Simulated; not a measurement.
# Simulated STM of W2CS2 MXene, 2 layers, AB, part 4 of 4

Wanted: filled- and empty-state images of W2CS2 MXene, 2 layers, AB.

Plane-wave DFT, PBE-D4, built-in PAW (the session's first sound run).

So far, work function, upper face (eV): step 3 (images and spectra, PBE D4) 5.06; step 4 (another functional: hamiltonian.xc = "lda") 5.32; step 5 (another functional: hamiltonian.xc = "rpbe") 4.96.

## 6. Varying the input

This step: plane-wave DFT, PBE-D4, built-in PAW; Tersoff-Hamann images.

A run with a changed input: it repeats the earlier run that gave the images with kpoints.mp_grid.grid from [24, 24, 1] to [6, 6, 1]; its output block differs too.

input.yaml reads:

```yaml
crystal:
  lattice:
    - [3.2447566951, 0.0, 0.0]
    - [-1.6223783475, 2.810041727, 0.0]
    - [0.0, 0.0, 31.1544986519]
  atoms:
    - { symbol: S, position: [0.3333333333, 0.6666666667, 0.2728337918] }
    - { symbol: W, position: [0.6666666667, 0.3333333333, 0.3248145608] }
    - { symbol: C, position: [0.0, 0.0, 0.3589607171] }
    - { symbol: W, position: [0.3333333333, 0.6666666667, 0.3931296907] }
    - { symbol: S, position: [0.6666666667, 0.3333333333, 0.4450537736] }
    - { symbol: S, position: [0.6666666667, 0.3333333333, 0.5549462264] }
    - { symbol: W, position: [0.0, 0.0, 0.6068703093] }
    - { symbol: C, position: [0.3333333333, 0.6666666667, 0.6410392829] }
    - { symbol: W, position: [0.6666666667, 0.3333333333, 0.6751854392] }
    - { symbol: S, position: [0.0, 0.0, 0.7271662082] }
kpoints:
  mp_grid: { grid: [6, 6, 1] }
hamiltonian:
  xc: pbe
  dispersion: d4
scf:
  occupations: { method: fermi_dirac, width: 0.05 }
  convergence: { dr2_threshold: 1.0e-09 }
  n_extra_bands: 18
efield:
  axis: 3
  dipole_correction: true
  ramp_position: 0.97
  ramp_width: 0.06
output:
  band_densities: [{ e_range: [-2.0, 0] }, { e_range: [0, 2.0] }]
  write_potential: true
  write_density: true
  volumetric_format: npy
```

Run with:

```bash
$ dft run input.yaml --threads 4 --pin off --max-ram 6144MiB --backend cpu --events-out ev --progress --plain --runs-dir out
```

Numbers of over 12 decimals in the logs are rounded to 6 here.

Log:

```text
[...]
Crystal: 10 atoms, lattice volume = 284.064 Å³
Basis set: ecut = 420 eV, 5697 PW (Γ)
Bands: 62, of which v1, the nominal top of the filled ones, is band 44 counted from 1 (43 counted from 0)
Symmetry: 6 space group operations
k-points: 7 of 36 (time reversal used)
[...]
SCF iter   1: F=—  HF=-45656.375580 eV  |F-HF|=—  |Δ(HF+E_count)|=         —  Δρ=5.47e-3  dr2=1.25e-1  ethr=1.77e-3  p=0.000 e·Å  D=7.08e-14 V/Å  ΔV_dip=-0.00 eV  dr2_dipole=4.30e-6  V_vac-E_F(+/−)=5.40/5.40 eV  ⟨swp⟩=7.7  Hψ=2199  notcnv=0  defer=21
[...]
SCF iter   8: F=-45656.366645 eV  HF=-45656.366645 eV  |F-HF|=9.68e-10  |Δ(HF+E_count)|=   8.59e-9  Δρ=4.81e-7  dr2=4.61e-10  ethr=1.14e-12  p=0.000 e·Å  D=1.55e-8 V/Å  ΔV_dip=-0.00 eV  dr2_dipole=2.50e-12  V_vac-E_F(+/−)=5.20/5.20 eV  ⟨swp⟩=15.0  Hψ=2121  notcnv=0
SCF 1 converged in 8 iterations: F = -45656.366645 eV  dr2 = 4.61e-10
[...]
SCF converged after 8 iterations
Free energy (F): -45656.366645 eV
[...]
Internal energy: -45656.332280 eV  (E = F + TS)
E sigma→0 (E₀):  -45656.349462 eV
Entropy (-TS):   -0.034366 eV (-3.437 meV/atom)
Fermi energy:    5.099722 eV
Dipole field:    D = -0.000002 V/Å  (p = -0.000003 e·Å, saw-weighted, corrected)
Work function:   Φ+ = 5.2044 eV   Φ− = 5.2044 eV
[...]
--- Band table (eV; the first three rows and the last of 7) ---
  k-point 0: bands = [... 40 lower, 4.1821, 4.3411, 4.6061, 4.6061, 4.6414, 4.6414, 6.0497, 6.0497, ... 14 higher]
  k-point 1: bands = [... 40 lower, 3.0508, 3.2243, 4.6337, 4.6613, 5.1245, 5.2678, 6.2188, 6.2384, ... 14 higher]
  k-point 2: bands = [... 40 lower, 2.9396, 2.9685, 5.0174, 5.0257, 5.6482, 5.7983, 6.4769, 6.5441, ... 14 higher]
  k-point 6: bands = [... 40 lower, 4.4482, 4.5580, 4.5580, 4.6721, 4.8097, 4.8097, 6.9011, 6.9794, ... 14 higher]
--- Band densities, each state counted as filled ---
  window                                       electrons  max residual (eV)  cut levels
  e_range: [-2, 0]                              6.833333             3.3e-6           0
  e_range: [0, 2]                              13.277778             4.2e-4           0
```

The job ended after 4.5 s (4 threads of Arm Neoverse V1, shared host; peak memory 0.71 GiB).

```
                                  quantity  this run  earlier run  difference
            work function, upper face (eV)     5.204        5.059        0.15
              decay constant at -2 V (Å⁻¹)     1.476        1.331        0.14
corrugation at -2 V, setpoint from 3 Å (Å)    0.4238       0.3034        0.12
              decay constant at +2 V (Å⁻¹)     1.099        1.100     -0.0011
corrugation at +2 V, setpoint from 3 Å (Å)   0.07937      0.08314     -0.0038
```

What moves beyond 0.01 in its unit (for the dipole 0.5 % and 5e-5 e·Å, for corrugations under 0.1 Å a tenth of their size): work function, upper face (+0.145 eV), decay constant at -2 V (+0.144 Å⁻¹) and corrugation at -2 V, setpoint from 3 Å (+0.12 Å).

The change shows in the results, which are not taken further.

## 7. Varying the input: efield.amplitude = -0.2 and efield.ramp_width = 0.04

Another changed input: it repeats the earlier run that gave the images with efield.amplitude to -0.2 and efield.ramp_width from 0.06 to 0.04; its output block differs too.

input.yaml, as its differences from that of step 6:

```diff
@@ -17,3 +17,3 @@
 kpoints:
-  mp_grid: { grid: [6, 6, 1] }
+  mp_grid: { grid: [24, 24, 1] }
 hamiltonian:
@@ -29,3 +29,4 @@
   ramp_position: 0.97
-  ramp_width: 0.06
+  ramp_width: 0.04
+  amplitude: -0.2
 output:
```

Log:

```text
[...]
Crystal: 10 atoms, lattice volume = 284.064 Å³
Basis set: ecut = 420 eV, 5697 PW (Γ)
Bands: 62, of which v1, the nominal top of the filled ones, is band 44 counted from 1 (43 counted from 0)
Symmetry: 6 space group operations
k-points: 61 of 576 (time reversal used)
[...]
SCF iter   1: F=—  HF=-45661.321602 eV  |F-HF|=—  |Δ(HF+E_count)|=         —  Δρ=6.74e-2  dr2=2.01e1  ethr=3.10e-3  p=-0.165 e·Å  D=-1.05e-1 V/Å  ΔV_dip=3.26 eV  dr2_dipole=1.48e-3  V_vac-E_F(+/−)=4.97/7.58 eV  ⟨swp⟩=8.4  Hψ=20126  notcnv=0  defer=110
[...]
SCF iter  10: F=-45656.402365 eV  HF=-45656.402365 eV  |F-HF|=1.24e-10  |Δ(HF+E_count)|=   2.52e-9  Δρ=3.19e-7  dr2=2.43e-10  ethr=1.14e-12  p=-0.162 e·Å  D=-1.03e-1 V/Å  ΔV_dip=3.21 eV  dr2_dipole=1.58e-14  V_vac-E_F(+/−)=3.74/6.40 eV  ⟨swp⟩=15.9  Hψ=17976  notcnv=0
SCF 1 converged in 10 iterations: F = -45656.402365 eV  dr2 = 2.43e-10
[...]
SCF converged after 10 iterations
Free energy (F): -45656.402365 eV
[...]
Internal energy: -45656.375242 eV  (E = F + TS)
E sigma→0 (E₀):  -45656.388804 eV
Entropy (-TS):   -0.027123 eV (-2.712 meV/atom)
Fermi energy:    5.231888 eV
Dipole field:    D = -0.103194 V/Å  (p = -0.161997 e·Å, saw-weighted, corrected)
Work function:   not extracted (applied field tilts the vacuum); planar V_es + V_field profile in the machine report
[...]
--- Band table (eV; the first three rows and the last of 61) ---
  k-point 0: bands = [... 40 lower, 4.1278, 4.2879, 4.5665, 4.5665, 4.6064, 4.6064, 5.9827, 5.9827, ... 14 higher]
  k-point 1: bands = [... 40 lower, 3.9736, 4.0959, 4.5870, 4.6265, 4.6612, 4.7409, 5.9889, 5.9982, ... 14 higher]
  k-point 2: bands = [... 40 lower, 3.6705, 3.7726, 4.6153, 4.6531, 4.8080, 4.9197, 6.0069, 6.0240, ... 14 higher]
  k-point 60: bands = [... 40 lower, 4.3867, 4.4897, 4.5067, 4.6123, 4.7427, 4.7577, 6.8352, 6.9064, ... 14 higher]
--- Band densities, each state counted as filled ---
  window                                       electrons  max residual (eV)  cut levels
  e_range: [-2, 0]                              6.208333             6.7e-6           0
  e_range: [0, 2]                              13.986111             4.8e-4           0
```

Run time: 46 s. Hardware: 4 threads; peak memory 1.4 GiB.

This step gave:

```yaml
energy_at_zero_smearing: -45656.3888 eV
dipole_along_the_normal: -0.1620 e·Å
decay_constant_at_minus_2_v: 1.248 Å⁻¹
decay_constant_at_plus_2_v: 1.003 Å⁻¹
```

Tip height over the top atom over a1 and a2. Constant current at the density 5.636e-05 e/Å^3, sample bias -2 V.

Ten even steps from '0' (2.83 Å) to '9' (3.13 Å):
```
999987765443344567789999
999887655444445567889999
998876654444445667889999
888776554444455677888999
877665544444455667788888
776655444444455667777777
665554444444455566667766
555444444444445555666665
444444444444444455555555
444444444444444444444444
334444444444333333333333
334444444443332222222223
344455554443322111111223
445555555443221100011223
455666655443211000011234
566676665543210000012345
677777765543210000123455
778887766543210001234566
888888766543211112345667
899988776543211123456778
999998776543222234567789
999998766543222345667899
999998765543333455678999
999988765443334456788999
```
Columns: a1 from 0 to 0.958; rows upwards: a2 from 0 to 0.958.

Tip height over the top atom over a1 and a2. Constant current at the density 3.166e-04 e/Å^3, sample bias +2 V.

Values in Å, 12 rows by 16 columns, each cell a mean:
```
3.040 3.037 3.029 3.021 3.009 2.999 2.990 2.986 2.987 2.992 3.002 3.013 3.024 3.032 3.038 3.040
3.032 3.027 3.019 3.011 3.000 2.993 2.987 2.986 2.990 2.997 3.008 3.016 3.025 3.030 3.034 3.035
3.019 3.014 3.007 2.999 2.991 2.987 2.985 2.986 2.992 2.998 3.007 3.013 3.020 3.023 3.024 3.023
3.004 3.000 2.994 2.990 2.985 2.984 2.984 2.986 2.991 2.996 3.001 3.005 3.008 3.010 3.009 3.008
2.990 2.989 2.987 2.985 2.984 2.985 2.985 2.986 2.988 2.989 2.991 2.992 2.993 2.993 2.993 2.992
2.984 2.986 2.987 2.989 2.989 2.989 2.987 2.985 2.983 2.981 2.979 2.978 2.978 2.978 2.979 2.981
2.987 2.992 2.996 2.997 2.997 2.995 2.990 2.985 2.978 2.973 2.968 2.966 2.967 2.970 2.975 2.980
2.999 3.004 3.009 3.009 3.006 3.001 2.992 2.984 2.974 2.967 2.962 2.962 2.965 2.971 2.981 2.989
3.014 3.019 3.021 3.020 3.013 3.006 2.994 2.984 2.972 2.966 2.963 2.965 2.973 2.983 2.996 3.005
3.028 3.031 3.030 3.026 3.018 3.008 2.994 2.984 2.973 2.969 2.970 2.976 2.988 2.999 3.012 3.021
3.038 3.038 3.035 3.029 3.019 3.008 2.994 2.984 2.977 2.976 2.981 2.990 3.004 3.015 3.026 3.033
3.041 3.040 3.035 3.027 3.015 3.005 2.992 2.985 2.981 2.984 2.993 3.003 3.017 3.026 3.035 3.040
```
Columns: a1 from 0 to 0.958; rows upwards: a2 from 0 to 0.958.

```
                                  quantity  this run  earlier run  difference
             dipole along the normal (e·Å)   -0.1620      6.03e-9       -0.16
              decay constant at -2 V (Å⁻¹)     1.248        1.331      -0.083
corrugation at -2 V, setpoint from 3 Å (Å)    0.3008       0.3034     -0.0027
              decay constant at +2 V (Å⁻¹)     1.003        1.100      -0.097
corrugation at +2 V, setpoint from 3 Å (Å)   0.08134      0.08314     -0.0018
```

The applied field differs between the two, so the dipoles differ in any case.

Besides the dipole, what moves beyond 0.01 in its unit (for the dipole 0.5 % and 5e-5 e·Å, for corrugations under 0.1 Å a tenth of their size): decay constant at +2 V (-0.0972 Å⁻¹) and decay constant at -2 V (-0.083 Å⁻¹).

## 8. Outcome

```yaml
work_function: 5.06 eV
filled_states_sample_bias_minus_1p2_v_setpoint_the_mean_density_at_3_a: corrugation 0.22 Å, highest over S
filled_states_sample_bias_minus_1p2_v_setpoint_the_mean_density_at_5_a: corrugation 0.027 Å, highest over S
filled_states_sample_bias_minus_2_v_setpoint_the_mean_density_at_3_a: corrugation 0.30 Å, highest over S
filled_states_sample_bias_minus_2_v_setpoint_the_mean_density_at_5_a: corrugation 0.047 Å, highest over S
filled_states_sample_bias_minus_2p8_v_setpoint_the_mean_density_at_3_a: corrugation 0.31 Å, highest over S
filled_states_sample_bias_minus_2p8_v_setpoint_the_mean_density_at_5_a: corrugation 0.049 Å, highest over S
empty_states_sample_bias_plus_1p2_v_setpoint_the_mean_density_at_3_a: corrugation 0.100 Å, highest over S
empty_states_sample_bias_plus_1p2_v_setpoint_the_mean_density_at_5_a: corrugation 0.013 Å, highest over S
empty_states_sample_bias_plus_2_v_setpoint_the_mean_density_at_3_a: corrugation 0.083 Å, highest over S
empty_states_sample_bias_plus_2_v_setpoint_the_mean_density_at_5_a: corrugation 0.0070 Å, too flat to name a site
empty_states_sample_bias_plus_2p8_v_setpoint_the_mean_density_at_3_a: corrugation 0.071 Å, highest 1.9 Å off the nearest upper atom (S)
empty_states_sample_bias_plus_2p8_v_setpoint_the_mean_density_at_5_a: corrugation 0.013 Å, highest 1.9 Å off the nearest upper atom (S)
```

What this shows: The bright spots lie over S in the filled states and over S or, by bias and height, over a site between the upper atoms in the empty states, with corrugations from 0.0070 to 0.31 Å. Between 3 and 5 Å the density falls as exp(−2κz) with κ from 1.08 to 1.38 Å⁻¹, so the current drops by a factor of 8.7 to 16 per ångström. The Tersoff-Hamann model takes an s-wave tip and leaves out forces between tip and sample. The main runs have no spin polarisation; a magnetic state could lie lower and would change these results. Spin-orbit coupling is left out, which matters for the bands of elements this heavy. The MXene's terminations sit over the metal atoms of its far layer; the site over carbon or nitrogen, which some compounds prefer, was not run.

[Logs are printed without paths, hosts, clocks, repeated set-up lines and the standing remarks that a program may print on its own settings, such as how far it seeks lower states.]

[Hosts, paths, dates, database ids (printed as entryN), source tags and the programs' standing remarks are cut or masked in the printed files.]
